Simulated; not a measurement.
# Random alloy of the diamond Si-Ge line, x = 0.25 (64 atoms), relaxed: mesh and functional compared

Which bonds does the relaxation leave, and how do the Kohn-Sham gap, forces and pressure change with k-mesh and functional?

Calculated with an electronic-structure code: Kohn-Sham DFT, PBE, PAW (set soft_2), plane waves; cutoff 420 eV, Γ point, fermi-dirac smearing of 0.025 eV.

**The cell**

The cell holds 64 atoms: 48 Si and 16 Ge. Cell: a = 11.084 Å, b = 11.084 Å, c = 11.084 Å, α = 90.0°, β = 90.0°, γ = 90.0°. It derives from Si (diamond Si-Ge) and Ge, repeated 2×2×2. Diamond Si-Ge: 64 atoms, 16 of 64 Si sites given to Ge at random, cell and internal coordinates interpolated linearly between the end members (Vegard's rule); not relaxed, displaced by a Gaussian of 0.02 Å. Lattice constants are starting values near those of PBE.

Cell and atoms were relaxed with PBE. The walk converged after 4 steps by the program's count, with a largest force component of 0.00202 eV/Å; it began at an r.m.s. force component of 0.36 eV/Å. The edges went from 11.084, 11.084, 11.084 to 11.092, 11.092, 11.094 Å, and the volume from 21.274 to 21.327 Å³ an atom (+0.2 %).

The input of the reference single point:

```yaml
crystal:
  lattice:
    - [11.09234, 0.00048, -0.00028]
    - [0.00048, 11.09199, -0.0007]
    - [-0.00028, -0.0007, 11.09363]
  atoms:
    - { symbol: Si, position: [2.0e-05, 0.9951, 0.00026] }
    - { symbol: Ge, position: [0.12663, 0.12181, 0.12301] }
    - { symbol: Ge, position: [0.99663, 0.25081, 0.25185] }
    - { symbol: Si, position: [0.121, 0.37884, 0.37709] }
    [... 58 atom lines left out ...]
    - { symbol: Si, position: [0.75122, 0.74806, 0.49875] }
    - { symbol: Si, position: [0.87709, 0.87044, 0.62209] }
kpoints:
  mp_grid: { grid: [1, 1, 1] }
hamiltonian:
  xc: pbe
scf:
  occupations: { method: fermi_dirac, width: 0.025 }
output:
  forces: true
  stress: true
  populations: true
  dos:
    method: { smearing: { sigma: 0.08 } }
    de: 0.05
    projected: { site_lists: { Ge: [Ge], Si: [Si] } }
  eigenvalues: true
  write_density: true
  write_potential: true
  volumetric_format: npy
```

**Bonds after relaxation**

Bonds by pair of elements; cutoffs follow the first minimum of g(r), held within bounds set by covalent radii, and pairs that aren't listed don't count as bonded:

| pair A-B | cutoff (Å) | bonds | mean length (Å) | spread (Å) | shortest (Å) | B about A | A about B |
| --- | --- | --- | --- | --- | --- | --- | --- |
| Si-Si | 2.77 | 73 | 2.38 | 0.008 | 2.36 | 3.04 | 3.04 |
| Si-Ge | 2.83 | 46 | 2.42 | 0.007 | 2.40 | 0.958 | 2.88 |
| Ge-Ge | 2.88 | 9 | 2.47 | 0.011 | 2.46 | 1.12 | 1.12 |

How many atoms have how many bonded neighbours:

| element | mean | 4 |
| --- | --- | --- |
| Ge | 4 | 16 |
| Si | 4 | 48 |

**Levels of theory**

Single points at the relaxed geometry:

```
functional  k-mesh  Kohn-Sham gap (eV)  pressure (GPa)  r.m.s. force component (eV/Å)  SCF cycles     time
       PBE   1×1×1               0.619            0.00                          0.001           8     16 s
       PBE   2×2×2               0.585           -0.55                          0.011           8  2.4 min
     HSE06   1×1×1               1.240           -1.85                          0.026          22  3.8 min
    r2SCAN   1×1×1               0.820           -1.82                          0.034           8     43 s
    PBEsol   1×1×1               0.509           -2.09                          0.023           7     14 s
```

The gap is that between the highest filled and lowest empty Kohn-Sham level on the run's k-points. Cutoffs: 420 eV for PBE, HSE06 and PBEsol; 500 eV for r2SCAN. Times come from shared hosts and are rough.

**Findings**

The Kohn-Sham gap is 0.62 eV with PBE on the 1×1×1 mesh and 0.58 eV on 2×2×2. On the 1×1×1 mesh HSE06 changes the gap by +0.62 eV against PBE. Carrying that shift over to the 2×2×2 mesh gives 0.58 + 0.62 = 1.21 eV, an estimate that takes the shift to be alike at all k-points. On the reference's mesh the gap changes with r2SCAN by +0.20 eV and PBEsol by -0.11 eV. Against the reference the pressure changes with HSE06 by -1.8 GPa, r2SCAN by -1.8 GPa and PBEsol by -2.1 GPa; a negative change means a smaller volume than PBE would take. The denser mesh moves the energy by -107.3 meV/atom and the pressure by -0.55 GPa, so the reference mesh, on which the relaxation ran, isn't converged.

Limits: All single points share the geometry relaxed with PBE. One random arrangement of the atoms on their sites. In some runs the program notes that it cut back its work space to fit the memory limit, the exchange threshold is loose for the stress and the SCF threshold is loose for the stress. Spin–orbit coupling is left out; it splits the top valence bands of compounds with Ge, As, Se, Sb or Te and narrows their gaps.

Wall times in the study that this comes from, which may hold more runs than are used here (Si3Ge, 64 atoms), all on 4 threads of Arm Neoverse V1, shared host:

| run | level | k-mesh | cutoff | wall time |
| --- | --- | --- | --- | --- |
| SCF | PBE | 1×1×1 | 420 eV | 8.8 s |
| cell relaxation | PBE | 1×1×1 | 420 eV | 43 s |
| SCF and DOS | PBE | 1×1×1 | 420 eV | 16 s |
| SCF and DOS | PBE | 2×2×2 | 420 eV | 2.4 min |
| SCF and DOS | HSE06 | 1×1×1 | 420 eV | 3.8 min |
| SCF and DOS | r2SCAN | 1×1×1 | 500 eV | 43 s |
| SCF and DOS | PBEsol | 1×1×1 | 420 eV | 14 s |

[Logs are printed without paths, hosts, clocks, repeated set-up lines and the standing remarks that a program may print on its own settings, such as how far it seeks lower states.]

[Hosts, paths, dates, database ids (printed as entryN), source tags and the programs' standing remarks are cut or masked in the printed files.]
